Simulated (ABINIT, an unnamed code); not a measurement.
# LiBeH3 (Pm-3m): elastic constants by linear response, part 3 of 3

Wanted: the second derivatives of the energy of LiBeH3 (Pm-3m) by strain, field and displacement.

ABINIT 10.8.3; DFT LDA, scalar-relativistic, plane waves, PseudoDojo norm-conserving pseudopotentials.

So far. Step 5 (Zone-centre response): The acoustic modes at Γ come out as far as 0.5 cm⁻¹ from zero, where they should vanish, a small numerical error; the Born charges miss their sum rule by 0.032 e, which is fair. Step 6 (Zone-centre analysis): The rule moves no optical mode by more than 0.1 cm⁻¹.

The structure was built from a prototype and need not be the compound's stable phase.

### Step 7. Finite strains in the unnamed code

Finite strains of the cell give the same constants by another road.

This step: DFT LDA, scalar-relativistic, plane waves, PseudoDojo norm-conserving pseudopotentials (unnamed code).

input.yaml reads:

```yaml
crystal:
  lattice:
    - [3.1214314771, 0.0, 0.0]
    - [0.0, 3.1214314771, 0.0]
    - [0.0, 0.0, 3.1214314771]
  atoms:
    - { symbol: Li, position: [0.0, 0.0, 0.0] }
    - { symbol: Be, position: [0.5, 0.5, 0.5] }
    - { symbol: H, position: [0.5, 0.5, 0.0] }
    - { symbol: H, position: [0.5, 0.0, 0.5] }
    - { symbol: H, position: [0.0, 0.5, 0.5] }
kpoints:
  mp_grid: { grid: [8, 8, 8] }
hamiltonian:
  xc: lda
  pseudopotentials: { kind: nc, accuracy: standard }
scf:
  occupations: { method: fixed }
output:
  forces: true
  stress: true
  eigenvalues: true
basis:
  ecutwfc: 1034.033
elastic:
  mode: relaxed_ion
```

Launch:

```console
$ dft run input.yaml --threads 2 --pin off --max-ram 4096MiB --backend cpu --events-out ev --progress --plain --runs-dir out
```

The log of the run:

```text
Warning: basis.ecutwfc = 1034.033 eV is below the records' recommended 1197.300995 eV, and the density's cutoff is lower with it unless basis.ecutrho_ratio is high enough to keep the records' density cutoff: compare with a run at a higher cutoff
Engine: dft, x86_64-unknown-linux-gnu
Pseudopotentials: kind: nc
Pseudopotential: Li, nc, valence charge 3, recommended cutoff 1006.821291 eV (normal), Li.nc.paw (PseudoDojo's, or run here from an input of PseudoDojo's; its table is named by hamiltonian.pseudopotentials.accuracy)
Pseudopotential: Be, nc, valence charge 4, recommended cutoff 1197.300995 eV (normal), Be.nc.paw (PseudoDojo's, or run here from an input of PseudoDojo's; its table is named by hamiltonian.pseudopotentials.accuracy)
Pseudopotential: H, nc, valence charge 1, recommended cutoff 1006.821291 eV (normal), H.nc.paw (PseudoDojo's, or run here from an input of PseudoDojo's; its table is named by hamiltonian.pseudopotentials.accuracy)
Functional definition: SPW92
  exchange = slater_x
  correlation = pw_c
Crystal: 5 atoms, lattice volume = 30.413 Å³
Basis set: ecut = 1034.033 eV, 2301 PW (Γ)
Bands: 10, of which v1, the nominal top of the filled ones, is band 5 counted from 1 (4 counted from 0)
Symmetry: 48 space group operations
Space group: Pm-3m (ITA 221), of the structure as read, at distance tolerance 3.1e-5 Å
k-points: 35 of 512
Non-local potential: Li, projectors of the file, l = 0: 2, l = 1: 2
Non-local potential: Be, projectors of the file, l = 0: 2, l = 1: 2
Non-local potential: H, projectors of the file, l = 0: 2, l = 1: 1
Initial density: superposition of atomic densities (chi_scale 0.1, normalization cell, long waves kept (reshape's long-wave potential 0.01 eV rms))
Initial wavefunctions: pseudopotential atomic-orbital guess
Functional: x = slater, c = lda
SCF iter   1: F=—  HF=-618.190633 eV  |F-HF|=—  |Δ(HF+E_count)|=         —  Δρ=8.22e-2  dr2=1.53e0  ethr=3.10e-3  ⟨swp⟩=4.1  Hψ=2171  notcnv=0  defer=94
preconditioner: auto → none  [insulator: Δε(μ)=1.667 eV  Ē_g=12.623 eV  n_scr=6 (ndim 8)  ℏωp=16.5 eV  f_vac=0.000  ε∞_Penn≈2.7]
SCF iter   2: F=—  HF=-617.673585 eV  |F-HF|=—  |Δ(HF+E_count)|=   5.17e-1  Δρ=2.97e-2  dr2=1.93e-1  ethr=3.10e-3  ⟨swp⟩=2.3  Hψ=759  notcnv=0  defer=98
SCF iter   3: F=—  HF=-617.600775 eV  |F-HF|=—  |Δ(HF+E_count)|=   7.28e-2  Δρ=1.66e-3  dr2=1.37e-4  ethr=1.93e-3  ⟨swp⟩=2.5  Hψ=487  notcnv=0  defer=99
SCF iter   4: F=—  HF=-617.600823 eV  |F-HF|=—  |Δ(HF+E_count)|=   4.81e-5  Δρ=1.49e-4  dr2=4.41e-6  ethr=1.37e-6  ⟨swp⟩=2.4  Hψ=538  notcnv=0  defer=99
SCF iter   5: F=—  HF=-617.600820 eV  |F-HF|=—  |Δ(HF+E_count)|=   2.96e-6  Δρ=1.11e-5  dr2=3.10e-8  ethr=4.41e-8  ⟨swp⟩=2.3  Hψ=413  notcnv=0  defer=74
SCF iter   6: F=—  HF=-617.600818 eV  |F-HF|=—  |Δ(HF+E_count)|=   1.93e-6  Δρ=1.70e-6  dr2=2.32e-10  ethr=3.10e-10  ⟨swp⟩=2.1  Hψ=458  notcnv=0  defer=37
SCF iter   7: F=—  HF=-617.600818 eV  |F-HF|=—  |Δ(HF+E_count)|=  2.55e-11  Δρ=1.28e-7  dr2=1.79e-12  ethr=2.32e-12  ⟨swp⟩=2.4  Hψ=490  notcnv=0  defer=38
SCF iter   8: F=-617.600818 eV  HF=-617.600818 eV  |F-HF|=0.00e0  |Δ(HF+E_count)|=  4.55e-13  Δρ=6.86e-9  dr2=3.05e-15  ethr=1.00e-12  ⟨swp⟩=10.3  Hψ=1888  notcnv=0
SCF 1 converged in 8 iterations: F = -617.600818 eV  dr2 = 3.05e-15
Crystal: 5 atoms, lattice volume = 30.291 Å³
Symmetry: 16 space group operations
k-points: 75 of 512
Initial density: handed on by an earlier stage of this run
Initial wavefunctions: those handed on with the density
iter 1 solved again at ethr=7.14e-7 eV; its pass at ethr=3.10e-3 eV (dr2=7.14e-5 eV) is discarded
SCF iter   1: F=—  HF=-617.600649 eV  |F-HF|=—  |Δ(HF+E_count)|=         —  Δρ=5.48e-4  dr2=7.43e-5  ethr=7.14e-7  ⟨swp⟩=2.1  Hψ=5005  notcnv=0  defer=195
preconditioner: auto → none  [insulator: Δε(μ)=1.219 eV  Ē_g=12.132 eV  n_scr=6 (ndim 8)  ℏωp=16.5 eV  f_vac=0.000  ε∞_Penn≈2.9]
[...]
SCF 2 converged in 7 iterations: F = -617.600623 eV  dr2 = 2.49e-15
Crystal: 5 atoms, lattice volume = 30.535 Å³
Basis set: ecut = 1034.033 eV, 2325 PW (Γ)
[...]
preconditioner: auto → none  [insulator: Δε(μ)=1.188 eV  Ē_g=12.070 eV  n_scr=6 (ndim 8)  ℏωp=16.5 eV  f_vac=0.000  ε∞_Penn≈2.9]
[...]
SCF 3 converged in 5 iterations: F = -617.600641 eV  dr2 = 8.62e-16
Crystal: 5 atoms, lattice volume = 30.474 Å³
[...]
preconditioner: auto → none  [insulator: Δε(μ)=1.198 eV  Ē_g=12.085 eV  n_scr=6 (ndim 8)  ℏωp=16.5 eV  f_vac=0.000  ε∞_Penn≈2.9]
[...]
SCF 4 converged in 3 iterations: F = -617.600774 eV  dr2 = 8.79e-16
Crystal: 5 atoms, lattice volume = 30.352 Å³
[...]
preconditioner: auto → none  [insulator: Δε(μ)=1.212 eV  Ē_g=12.115 eV  n_scr=6 (ndim 8)  ℏωp=16.5 eV  f_vac=0.000  ε∞_Penn≈2.9]
[...]
SCF 5 converged in 3 iterations: F = -617.600761 eV  dr2 = 3.84e-15
Basis set: ecut = 1034.033 eV, 2313 PW (Γ)
Symmetry: 8 space group operations
k-points: 105 of 512
[...]
preconditioner: auto → none  [insulator: Δε(μ)=1.206 eV  Ē_g=12.099 eV  n_scr=6 (ndim 8)  ℏωp=16.5 eV  f_vac=0.000  ε∞_Penn≈2.9]
[...]
SCF 6 converged in 6 iterations: F = -617.600725 eV  dr2 = 5.36e-15
[...]
SCF iter   1: F=—  HF=-617.600725 eV  |F-HF|=—  |Δ(HF+E_count)|=         —  Δρ=2.57e-6  dr2=3.09e-10  ethr=2.51e-12  ⟨swp⟩=3.0  Hψ=7323  notcnv=0  defer=110
SCF iter   2: F=—  HF=-617.600725 eV  |F-HF|=—  |Δ(HF+E_count)|=  4.05e-10  Δρ=1.26e-6  dr2=6.29e-11  ethr=2.51e-12  ⟨swp⟩=1.0  Hψ=945  notcnv=0  defer=110
SCF iter   3: F=—  HF=-617.600725 eV  |F-HF|=—  |Δ(HF+E_count)|=  1.45e-10  Δρ=8.31e-8  dr2=2.52e-13  ethr=6.29e-13 (applied; sched 1.00e-12)  ⟨swp⟩=1.3  Hψ=1031  notcnv=0  defer=110
SCF iter   4: F=-617.600725 eV  HF=-617.600725 eV  |F-HF|=1.14e-13  |Δ(HF+E_count)|=  7.96e-13  Δρ=2.96e-9  dr2=1.83e-15  ethr=1.00e-12  ⟨swp⟩=4.3  Hψ=2864  notcnv=0
SCF 7 converged in 4 iterations: F = -617.600725 eV  dr2 = 1.83e-15
SCF iter   1: F=—  HF=-617.600794 eV  |F-HF|=—  |Δ(HF+E_count)|=         —  Δρ=1.14e-6  dr2=1.37e-11  ethr=1.00e-12  ⟨swp⟩=5.9  Hψ=6850  notcnv=0  defer=223
preconditioner: auto → none  [insulator: Δε(μ)=1.208 eV  Ē_g=12.099 eV  n_scr=6 (ndim 8)  ℏωp=16.5 eV  f_vac=0.000  ε∞_Penn≈2.9]
SCF iter   2: F=—  HF=-617.600794 eV  |F-HF|=—  |Δ(HF+E_count)|=  4.57e-11  Δρ=5.72e-7  dr2=3.43e-12  ethr=1.37e-13 (applied; sched 1.00e-12)  ⟨swp⟩=1.0  Hψ=1890  notcnv=0  defer=223
SCF iter   3: F=-617.600794 eV  HF=-617.600794 eV  |F-HF|=0.00e0  |Δ(HF+E_count)|=  1.59e-11  Δρ=2.26e-9  dr2=2.93e-16  ethr=1.00e-12  ⟨swp⟩=3.3  Hψ=3493  notcnv=0
SCF 8 converged in 3 iterations: F = -617.600794 eV  dr2 = 2.93e-16
SCF iter   1: F=—  HF=-617.600794 eV  |F-HF|=—  |Δ(HF+E_count)|=         —  Δρ=1.14e-6  dr2=1.37e-11  ethr=1.00e-12  ⟨swp⟩=6.4  Hψ=7062  notcnv=0  defer=261
SCF iter   2: F=—  HF=-617.600794 eV  |F-HF|=—  |Δ(HF+E_count)|=  4.64e-11  Δρ=5.72e-7  dr2=3.43e-12  ethr=1.37e-13 (applied; sched 1.00e-12)  ⟨swp⟩=1.0  Hψ=1890  notcnv=0  defer=261
SCF iter   3: F=-617.600794 eV  HF=-617.600794 eV  |F-HF|=1.14e-13  |Δ(HF+E_count)|=  1.59e-11  Δρ=2.26e-9  dr2=5.75e-16  ethr=1.00e-12  ⟨swp⟩=3.2  Hψ=3493  notcnv=0
SCF 9 converged in 3 iterations: F = -617.600794 eV  dr2 = 5.75e-16
SCF converged after 8 iterations
Free energy (F): -617.600818 eV
Harris-Foulkes:  -617.600818 eV  (|F-HF|=0.00e0)
Internal energy: -617.600818 eV  (E = F + TS)
E sigma→0 (E₀):  -617.600818 eV
Fermi energy:    4.700250 eV
--- Per-component energies (eV) ---
  E_band       = -280.444729
  E_kinetic    = 420.413264
  E_local      = -396.286977  (includes V_loc(G=0)·N_el)
  E_nonlocal   = -354.767119
  E_hartree    = 114.234864
  E_xc         = -135.999168
  E_vxc        = -178.273624  (∫ρ·V_xc dr)
  E_ewald      = -265.195682
  E_smearing   = -0.000000  (= −TS)
  E_closure    = -0.000000  (closes the sum)
  Σ components = -617.600818   (vs F -617.600818, Δ=0.00e0)
--- Forces (eV/Å), atoms counted from 1 ---
  atom   1  Li    -0.00000000     0.00000000    -0.00000000
  atom   2  Be     0.00000000    -0.00000000     0.00000000
  atom   3  H      0.00000000     0.00000000     0.00000000
  atom   4  H      0.00000000    -0.00000000     0.00000000
  atom   5  H      0.00000000    -0.00000000    -0.00000000
  max |Σ_I F_I| component: 2.00e-28 eV/Å
--- Stress (GPa, compression-positive) ---
       -0.001638       0.000000       0.000000
        0.000000      -0.001638       0.000000
       -0.000000      -0.000000      -0.001638
  P = ⅓ Tr σ = -0.0016 GPa (-0.016 kbar)
--- Band table (eV; the first three rows and the last of 35) ---
  k-point 0: bands = ["-94.5533", "-41.7711", "-6.7208", "3.8706", "3.8706", "6.7890", "6.7890", "6.7890", "15.0369", "17.9061"]
  k-point 1: bands = ["-94.5530", "-41.7701", "-6.5502", "2.2442", "3.9768", "6.9881", "6.9881", "8.6268", "15.1509", "17.1054"]
  k-point 2: bands = ["-94.5531", "-41.7678", "-6.0447", "0.0240", "4.2520", "7.5590", "7.5590", "11.1934", "15.3814", "15.3814"]
  k-point 34: bands = ["-94.5534", "-41.7529", "-0.7381", "-0.7381", "-0.7381", "5.9092", "6.2906", "6.2906", "6.2906", "14.4532"]
--- Elastic constants: 2 strain directions × 4 members + reference (group order 48) ---
  dense FFT box of the reference and of every strained cell: 36×36×36
  strains applied: 11, 23; error gains: componentwise 1.00 (the most a stress slope's error grows in a printed constant), spectral 1.73 (1 for all six strains in a standard setting)
  C = ∂σ_k/∂η_j (tension-positive GPa; Voigt order 11 22 33 23 13 12):
       124.210     40.321     40.321     -0.000     -0.000     -0.000
        40.321    124.210     40.321     -0.000     -0.000     -0.000
        40.321     40.321    124.210     -0.000     -0.000     -0.000
        -0.000     -0.000      0.000     61.463     -0.000     -0.000
         0.000      0.000     -0.000      0.000     61.463      0.000
         0.000     -0.000     -0.000      0.000      0.000     61.463
  reference stress σ⁰ (GPa):      0.002      0.002      0.002      0.000      0.000     -0.000
  C* (energy form; C + prestress term) asymmetry max|C*_kj − C*_jk| = 7.105e-15 GPa — a small one proves nothing (zero by symmetry where the batch's group is 432, −43m or m−3m); a large one is finite-difference/SCF noise where every solve meets its electron count
  moduli (Voigt/Reuss/Hill, GPa): K = 68.28/68.28/68.28   G = 53.66/51.82/52.74   E = 125.82   ν = 0.193
  mechanically stable: yes (min eigenvalue of sym C = 61.46 GPa)
  strain η (Voigt 11):  stress-route row diagonal C_11 = 124.21 GPa, energy-path curvature d²(F+E_count+ΔE)/dδ²/Ω₀ = 124.00 GPa
    cells at ±δ against ±2δ: C21 40.33 and 40.36 GPa, apart by 0.02 % of the column's largest entry
         δ    σ_11 (GPa)             F (eV)   n_scf  n_hpsi   n_pw
    -4.000e-3      -0.5027        -617.6006233       7   12042   2308   relax 0 steps, max|allowed force component| 2.66e-31 eV/Å
    -2.000e-3      -0.2485        -617.6007614       3    9407   2320   relax 0 steps, max|allowed force component| 4.04e-29 eV/Å
     2.000e-3       0.2483        -617.6007737       3    9819   2325   relax 0 steps, max|allowed force component| 8.06e-29 eV/Å
     4.000e-3       0.4910        -617.6006408       5   10177   2325   relax 0 steps, max|allowed force component| 1.00e-29 eV/Å
  strain η (Voigt 23):  stress-route row diagonal C_44 = 61.46 GPa, energy-path curvature d²(F+E_count+ΔE)/dδ²/Ω₀ = 61.36 GPa
    cells at ±δ against ±2δ: C44 61.47 and 61.47 GPa, apart by 0.01 % of the column's largest entry
         δ    σ_23 (GPa)             F (eV)   n_scf  n_hpsi   n_pw
    -4.000e-3      -0.2459        -617.6007250       6   15479   2316   relax 0 steps, max|allowed force component| 3.72e-28 eV/Å
    -2.000e-3      -0.1229        -617.6007937       3   13715   2320   relax 0 steps, max|allowed force component| 4.73e-31 eV/Å
     2.000e-3       0.1229        -617.6007937       3   13503   2320   relax 0 steps, max|allowed force component| 2.03e-29 eV/Å
     4.000e-3       0.2459        -617.6007250       4   13431   2316   relax 0 steps, max|allowed force component| 3.72e-28 eV/Å
```

It took 7.5 s on 2 threads of AMD EPYC 9R45, shared host; peak memory 0.4 GiB; 14 s of CPU time.

Numbers from this step:

```
pressure          : -0.001638 GPa
gap on the k-mesh : 1.209 eV
```

The Voigt bulk modulus by finite strains is 68.28 GPa.

### Step 8. The two compared

The two runs side by side. Further quantities:

```csv
quantity,ABINIT,unnamed code
C11 (GPa),128,124.2
C12 (GPa),43.04,40.32
C13 (GPa),43.04,40.32
C22 (GPa),128,124.2
C23 (GPa),43.04,40.32
C33 (GPa),128,124.2
C44 (GPa),63.53,61.46
C55 (GPa),63.53,61.46
C66 (GPa),63.53,61.46
```

### Step 9. Summary of results

| Quantity | Value |
| --- | --- |
| space group after relaxation | Pm-3m |
| volume per atom | 6.08 Å³ |
| highest optical zone-centre mode (no LO-TO term) | 1448 cm⁻¹ |
| lowest optical zone-centre mode | 118.7 cm⁻¹ |
| highest mode moved by the LO-TO term | 1676 cm⁻¹ |
| mean high-frequency dielectric constant | 6.44 |
| largest Born charge in size (third of the trace) | 2.13 e |
| mean static dielectric constant | 93.2 |
| C11, C33, C44, C12 (relaxed ions) | 128.0, 128.0, 63.53, 43.04 GPa |
| imaginary optical modes at the zone centre (no q mesh in this session) | none |

What this shows: LiBeH3 (Pm-3m) has a bulk modulus of 71.34 GPa (Voigt mean, relaxed ions). With an inversion centre the piezoelectric tensor vanishes by symmetry. At the LDA level the optical modes of LiBeH3 (Pm-3m) at the zone centre (no LO-TO term) run from 119 to 1448 cm⁻¹. Along the directions run, the highest mode that the macroscopic field moves lies at 1676 cm⁻¹. Lattice motion raises the mean dielectric constant from 6.439 to 93.18. Clamped and relaxed constants agree within 0.5 GPa. Strain response and finite strains agree within 2.9 % of the largest constant. These are harmonic frequencies at zero temperature: anharmonic shifts and linewidths and thermal expansion are left out. The unnamed code warns that the cutoff lies 14 % under the one recommended for these files. The structure is a hypothetical one, built on a prototype.

[Host names and launcher messages were left out of these logs when they were recorded.]

[Logs are printed without paths, hosts, clocks, repeated set-up lines and the standing remarks that a program may print on its own settings, such as how far it seeks lower states.]

[Hosts, paths, dates, database ids (printed as entryN), source tags and the programs' standing remarks are cut or masked in the printed files.]
